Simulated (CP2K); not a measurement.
## Inner-shell spectrum of 2-carboxythiophene

Wanted: line positions and strengths at the S L₂,₃ edge of 2-carboxythiophene.

Program: CP2K 2026.2. Level of theory: linear-response TDDFT with core-valence separation, all-electron GAPW. Results are calculated unless marked as measured.

This is a report of a sequence of runs, with most program output left out.

### 1. Starting point

Bond lengths: O1–C2 1.223 Å, C2–O3 1.354 Å, C2–C4 1.444 Å, C4–C5 1.384 Å, C5–C6 1.426 Å, C6–C7 1.376 Å, C4–S8 1.715 Å, C7–S8 1.710 Å, O3–H9 0.979 Å, C5–H10 1.084 Å, C6–H11 1.083 Å, C7–H12 1.082 Å. Angles: O1–C2–O3 119.4°, O1–C2–C4 129.1°, O3–C2–C4 111.5°, C2–O3–H9 102.7°, C2–C4–C5 129.5°, C2–C4–S8 119.4°, C5–C4–S8 111.1°, C4–C5–C6 112.6°, C4–C5–H10 123.2°, C6–C5–H10 124.2°, C5–C6–C7 111.9°, C5–C6–H11 124.7°, C7–C6–H11 123.5°, C6–C7–S8 112.0°.

### 2. Geometry

The start structure is a rough guess, built from the bonding pattern.

Input file run.inp:

```
&GLOBAL
  PROJECT mol
  RUN_TYPE GEO_OPT
  PRINT_LEVEL LOW
  PREFERRED_DIAG_LIBRARY SCALAPACK
&END GLOBAL
&MOTION
  &GEO_OPT
    OPTIMIZER BFGS
    MAX_ITER 60
    MAX_FORCE 6.0E-4
    MAX_DR 6.0E-3
    RMS_DR 3.0E-3
  &END GEO_OPT
&END MOTION
&FORCE_EVAL
  &DFT
    BASIS_SET_FILE_NAME BASIS_MOLOPT_UZH
    POTENTIAL_FILE_NAME POTENTIAL_UZH
    CHARGE 0
    &MGRID
      CUTOFF 320
      REL_CUTOFF 40
    &END MGRID
    &SCF
      EPS_SCF 1.0E-6
      MAX_SCF 60
    &END SCF
    &XC
      &XC_FUNCTIONAL PBE
      &END XC_FUNCTIONAL
    &END XC
  &END DFT
  &SUBSYS
    &CELL
      ABC 14 14 14
      PERIODIC XYZ
    &END CELL
    &TOPOLOGY
      &CENTER_COORDINATES
      &END CENTER_COORDINATES
    &END TOPOLOGY
    &COORD
      O     2.334200   -1.235400    1.134100
      C     1.754700   -0.491300    0.355900
      O     2.473800    0.225000   -0.540100
      C     0.340300   -0.233700    0.226200
      C    -0.324000    0.605900   -0.650600
      C    -1.737200    0.585200   -0.464600
      C    -2.108800   -0.269200    0.548300
      S    -0.760600   -1.037900    1.265900
      H     3.394200   -0.043500   -0.341100
      H     0.184600    1.209100   -1.394000
      H    -2.443500    1.167300   -1.044200
      H    -3.107800   -0.481400    0.904200
    &END COORD
    &KIND O
      BASIS_SET TZV2P-MOLOPT-PBE-GTH-q6
      POTENTIAL GTH-PBE-q6
    &END KIND
    &KIND C
      BASIS_SET TZV2P-MOLOPT-PBE-GTH-q4
      POTENTIAL GTH-PBE-q4
    &END KIND
    &KIND S
      BASIS_SET TZV2P-MOLOPT-PBE-GTH-q6
      POTENTIAL GTH-PBE-q6
    &END KIND
    &KIND H
      BASIS_SET TZV2P-MOLOPT-PBE-GTH-q1
      POTENTIAL GTH-PBE-q1
    &END KIND
  &END SUBSYS
&END FORCE_EVAL
```

The run is started by

```console
$ OMP_NUM_THREADS=2 cp2k.psmp -i run.inp -o run.out
```

Run time: 5 min. Hardware: 2 threads of Arm Neoverse V2, shared host; peak memory 1.6 GiB; 8.4 min of CPU time.

The optimisation converged. Bond lengths (Å): O1–C2 1.227, C2–O3 1.381, C2–C4 1.463, C4–C5 1.386, C4–S8 1.729, C5–C6 1.415, C6–C7 1.383, C7–S8 1.710, O–H 0.979, C–H 1.086.

### 3. S L₂,₃ edge, PBEh(45%), aug-cc-pVDZ

One atom of each bonding pattern is excited: S8 (bonded to 2 C).

Input file run.inp:

```
&GLOBAL
  PROJECT mol
  RUN_TYPE ENERGY
  PRINT_LEVEL LOW
  PREFERRED_DIAG_LIBRARY SCALAPACK
&END GLOBAL
&FORCE_EVAL
  &DFT
    BASIS_SET_FILE_NAME EMSL_BASIS_SETS
    POTENTIAL_FILE_NAME POTENTIAL
    AUTO_BASIS RI_XAS MEDIUM
    CHARGE 0
    &MGRID
      CUTOFF 300
      REL_CUTOFF 50
      NGRIDS 5
    &END MGRID
    &QS
      METHOD GAPW
    &END QS
    &POISSON
      PERIODIC NONE
      PSOLVER WAVELET
    &END POISSON
    &SCF
      SCF_GUESS ATOMIC
      EPS_SCF 1.0E-07
      MAX_SCF 60
    &END SCF
    &RELATIVISTIC
      METHOD ZORA
      ZORA_TYPE MP
      TRANSFORMATION ATOM
    &END RELATIVISTIC
    &XC
      &XC_FUNCTIONAL
        &HYB_GGA_XC_PBEH
          _BETA 0.45
        &END HYB_GGA_XC_PBEH
      &END XC_FUNCTIONAL
      &HF
        FRACTION 0.45
        &MEMORY
          MAX_MEMORY 4800
        &END MEMORY
      &END HF
    &END XC
    &XAS_TDP
      &DONOR_STATES
        DEFINE_EXCITED BY_INDEX
        ATOM_LIST 8
        STATE_TYPES 2p
        N_SEARCH 12
        LOCALIZE
      &END DONOR_STATES
      TAMM_DANCOFF T
      N_EXCITED 16
      EXCITATIONS RCS_SINGLET
      EXCITATIONS RCS_TRIPLET
      SOC
      GRID S 150 200
      &KERNEL
        RI_REGION 3
        &XC_FUNCTIONAL
          &HYB_GGA_XC_PBEH
            _BETA 0.45
          &END HYB_GGA_XC_PBEH
        &END XC_FUNCTIONAL
        &EXACT_EXCHANGE
          FRACTION 0.45
        &END EXACT_EXCHANGE
      &END KERNEL
    &END XAS_TDP
    &LOCALIZE
    &END LOCALIZE
  &END DFT
  &SUBSYS
    &CELL
      ABC 15 15 15
      PERIODIC NONE
    &END CELL
    &TOPOLOGY
      &CENTER_COORDINATES
      &END CENTER_COORDINATES
    &END TOPOLOGY
    &COORD
      O     2.267451   -1.246811    1.170780
      C     1.768765   -0.483831    0.348778
      O     2.522869    0.227971   -0.563065
      C     0.335620   -0.222120    0.215823
      C    -0.342884    0.613103   -0.658454
      C    -1.743313    0.580314   -0.460692
      C    -2.105342   -0.280024    0.559730
      S    -0.754674   -1.044496    1.276590
      H     3.448842   -0.025542   -0.370425
      H     0.167470    1.218077   -1.403810
      H    -2.459120    1.161065   -1.038122
      H    -3.105685   -0.497707    0.922867
    &END COORD
    &KIND O
      BASIS_SET aug-cc-pVDZ
      POTENTIAL ALL
    &END KIND
    &KIND C
      BASIS_SET aug-cc-pVDZ
      POTENTIAL ALL
    &END KIND
    &KIND S
      BASIS_SET aug-cc-pVDZ
      POTENTIAL ALL
    &END KIND
    &KIND H
      BASIS_SET aug-cc-pVDZ
      POTENTIAL ALL
    &END KIND
  &END SUBSYS
&END FORCE_EVAL
```

It took 1.9 min on 2 threads; peak memory 3 GiB.

224 basis functions. The leading line of an atom is its first one with 35 % of the strongest within 2.5 eV of its lowest line over the strength cut. The first lines with a strength over 0.0003, states within 0.01 eV together:

| atom | energy (eV) | states | strength, one atom |
| --- | --- | --- | --- |
| S8 (bonded to 2 C) | 164.66 | 2 | 0.0022 |
|  | 164.86 | 3 | 0.0008 |
|  | 165.06 | 1 | 0.0014 |
|  | 165.74 | 2 | 0.0018 |
|  | 166.08 | 1 | 0.0038 |
|  | 166.70 | 1 | 0.0009 |
|  | 166.87 | 2 | 0.0095 |

Broadened with Gaussians of full width 0.5 eV, alike atoms added (oscillator strength per eV; rows of zeros left out):

| E (eV) | sum |
| --- | --- |
| 163.75 | 0.001 |
| 164.25 | 0.001 |
| 164.50 | 0.004 |
| 164.75 | 0.006 |
| 165.00 | 0.005 |
| 165.25 | 0.002 |
| 165.50 | 0.002 |
| 165.75 | 0.005 |
| 166.00 | 0.008 |
| 166.25 | 0.006 |
| 166.50 | 0.006 |
| 166.75 | 0.020 |
| 167.00 | 0.022 |
| 167.25 | 0.008 |
| 167.50 | 0.003 |
| 167.75 | 0.013 |
| 168.00 | 0.022 |
| 168.25 | 0.013 |
| 168.50 | 0.006 |
| 168.75 | 0.007 |
| 169.00 | 0.006 |
| 169.25 | 0.004 |
| 169.50 | 0.003 |
| 169.75 | 0.004 |
| 170.00 | 0.004 |
| 170.25 | 0.002 |
| 170.50 | 0.002 |

### 4. GW2X correction, S L₂,₃ edge

Changed: GW2X switched on. The orbitals of the earlier run with this functional and basis are copied in, so most of the SCF is skipped.

run.inp, as its differences from that of step 3:

```diff
@@ -25,3 +25,3 @@
     &SCF
-      SCF_GUESS ATOMIC
+      SCF_GUESS RESTART
       EPS_SCF 1.0E-07
@@ -72,2 +72,4 @@
       &END KERNEL
+      &GW2X
+      &END GW2X
     &END XAS_TDP
```

Run time: 38 s. Hardware: 2 threads; peak memory 3.1 GiB; 66 s of CPU time.

The closing ENERGY line (-740.732 Ha) differs from the SCF total energy (-742.938 Ha); it is printed after the GW2X step and isn't used here.

The lowest line over the strength cut lies at 167.59 eV, against 164.66 eV (PBEh(45%), aug-cc-pVDZ).

Core ionisation energies at this level: S8 171.54/171.63/172.67 eV; the 2p½ level lies 1.09 eV above the 2p3/2 pair.

### 5. Another functional, S L₂,₃ edge

Changed: functional from PBEh(45%) to BHandHLYP.

run.inp, as its differences from that of step 3:

```diff
@@ -36,8 +36,7 @@
       &XC_FUNCTIONAL
-        &HYB_GGA_XC_PBEH
-          _BETA 0.45
-        &END HYB_GGA_XC_PBEH
+        &HYB_GGA_XC_BHANDHLYP
+        &END HYB_GGA_XC_BHANDHLYP
       &END XC_FUNCTIONAL
       &HF
-        FRACTION 0.45
+        FRACTION 0.5
         &MEMORY
@@ -64,8 +63,7 @@
         &XC_FUNCTIONAL
-          &HYB_GGA_XC_PBEH
-            _BETA 0.45
-          &END HYB_GGA_XC_PBEH
+          &HYB_GGA_XC_BHANDHLYP
+          &END HYB_GGA_XC_BHANDHLYP
         &END XC_FUNCTIONAL
         &EXACT_EXCHANGE
-          FRACTION 0.45
+          FRACTION 0.5
         &END EXACT_EXCHANGE
```

The job ended after 1.9 min (2 threads; peak memory 3 GiB; 3.3 min of CPU time).

The lowest line over the strength cut lies at 165.71 eV, against 164.66 eV (PBEh(45%), aug-cc-pVDZ).

### 6. GW2X on another functional, S L₂,₃ edge

Changed: functional from PBEh(45%) to BHandHLYP and GW2X switched on. The orbitals of the earlier run with this functional and basis are copied in, so most of the SCF is skipped.

run.inp, as its differences from that of step 3:

```diff
@@ -25,3 +25,3 @@
     &SCF
-      SCF_GUESS ATOMIC
+      SCF_GUESS RESTART
       EPS_SCF 1.0E-07
@@ -36,8 +36,7 @@
       &XC_FUNCTIONAL
-        &HYB_GGA_XC_PBEH
-          _BETA 0.45
-        &END HYB_GGA_XC_PBEH
+        &HYB_GGA_XC_BHANDHLYP
+        &END HYB_GGA_XC_BHANDHLYP
       &END XC_FUNCTIONAL
       &HF
-        FRACTION 0.45
+        FRACTION 0.5
         &MEMORY
@@ -64,10 +63,11 @@
         &XC_FUNCTIONAL
-          &HYB_GGA_XC_PBEH
-            _BETA 0.45
-          &END HYB_GGA_XC_PBEH
+          &HYB_GGA_XC_BHANDHLYP
+          &END HYB_GGA_XC_BHANDHLYP
         &END XC_FUNCTIONAL
         &EXACT_EXCHANGE
-          FRACTION 0.45
+          FRACTION 0.5
         &END EXACT_EXCHANGE
       &END KERNEL
+      &GW2X
+      &END GW2X
     &END XAS_TDP
```

The job ended after 42 s (2 threads; peak memory 3.1 GiB).

The closing ENERGY line (-740.733 Ha) differs from the SCF total energy (-743.216 Ha); it is printed after the GW2X step and isn't used here.

The lowest line over the strength cut lies at 167.25 eV, against 164.66 eV (PBEh(45%), aug-cc-pVDZ).

Core ionisation energies at this level: S8 171.58/171.66/172.73 eV; the 2p½ level lies 1.11 eV above the 2p3/2 pair.

### 7. Another basis, S L₂,₃ edge

Changed: basis from aug-cc-pVDZ to aug-pc-1.

run.inp, as its differences from that of step 3:

```diff
@@ -100,3 +100,3 @@
     &KIND O
-      BASIS_SET aug-cc-pVDZ
+      BASIS_SET aug-pc-1
       POTENTIAL ALL
@@ -104,3 +104,3 @@
     &KIND C
-      BASIS_SET aug-cc-pVDZ
+      BASIS_SET aug-pc-1
       POTENTIAL ALL
@@ -108,3 +108,3 @@
     &KIND S
-      BASIS_SET aug-cc-pVDZ
+      BASIS_SET aug-pc-1
       POTENTIAL ALL
@@ -112,3 +112,3 @@
     &KIND H
-      BASIS_SET aug-cc-pVDZ
+      BASIS_SET aug-pc-1
       POTENTIAL ALL
```

Wall time 1.9 min (2 threads); peak memory 3 GiB; 3.4 min of CPU time.

The lowest line over the strength cut lies at 163.24 eV, against 164.66 eV (PBEh(45%), aug-cc-pVDZ).

| atom | energy (eV) | states | strength, one atom |
| --- | --- | --- | --- |
| S8 (bonded to 2 C) | 163.24 | 2 | 0.0003 |
|  | 164.02 | 1 | 0.0026 |
|  | 164.27 | 1 | 0.0014 |
|  | 164.49 | 1 | 0.0009 |

### 8. A changed run, S L₂,₃ edge

In this try the input is made faulty on purpose, to show what that does.

run.inp, as its differences from that of step 3:

```diff
@@ -25,3 +25,3 @@
     &SCF
-      SCF_GUESS ATOMIC
+      SCF_GUESS RESTART
       EPS_SCF 1.0E-07
@@ -60,3 +60,3 @@
       SOC
-      GRID S 150 200
+      GRID S 10 15
       &KERNEL
```

It took 30 s on 2 threads; peak memory 2.8 GiB; 52 s of CPU time.

The input has a fault: the atomic grid of the kernel is far too coarse. The lowest line over the strength cut lies at 164.66 eV, against 164.66 eV (PBEh(45%), aug-cc-pVDZ).

| atom | energy (eV) | states | strength, one atom |
| --- | --- | --- | --- |
| S8 (bonded to 2 C) | 164.66 | 2 | 0.0022 |
|  | 164.87 | 3 | 0.0007 |
|  | 165.07 | 1 | 0.0014 |
|  | 165.74 | 2 | 0.0017 |

### 9. The S L₂,₃ edge level by level

| level | exact exchange (%) | S8 (eV) |
| --- | --- | --- |
| PBEh(45%) | 45 | 164.8 |
| BHandHLYP | 50 | 165.8 |
| PBEh(45%) + GW2X | 45 | 167.7 |
| BHandHLYP + GW2X | 50 | 167.3 |

First maxima of the broadened partial spectra.

### 10. Outcome

| Property | Result |
| --- | --- |
| S L₂,₃ edge, leading lines, PBEh(45%) + GW2X | S8 168.98 eV |

In words: Lines are vertical, at one geometry, with no vibrational structure. GW2X ionisation energies and lines can be off by 1 to 2 eV either way, and a good line position may hide errors that cancel. Rydberg lines, and the discretised continuum above threshold, depend on the basis and the box.

[Logs are printed without paths, hosts, clocks, repeated set-up lines and the standing remarks that a program may print on its own settings, such as how far it seeks lower states.]

[Hosts, paths, dates, database ids (printed as entryN), source tags and the programs' standing remarks are cut or masked in the printed files.]
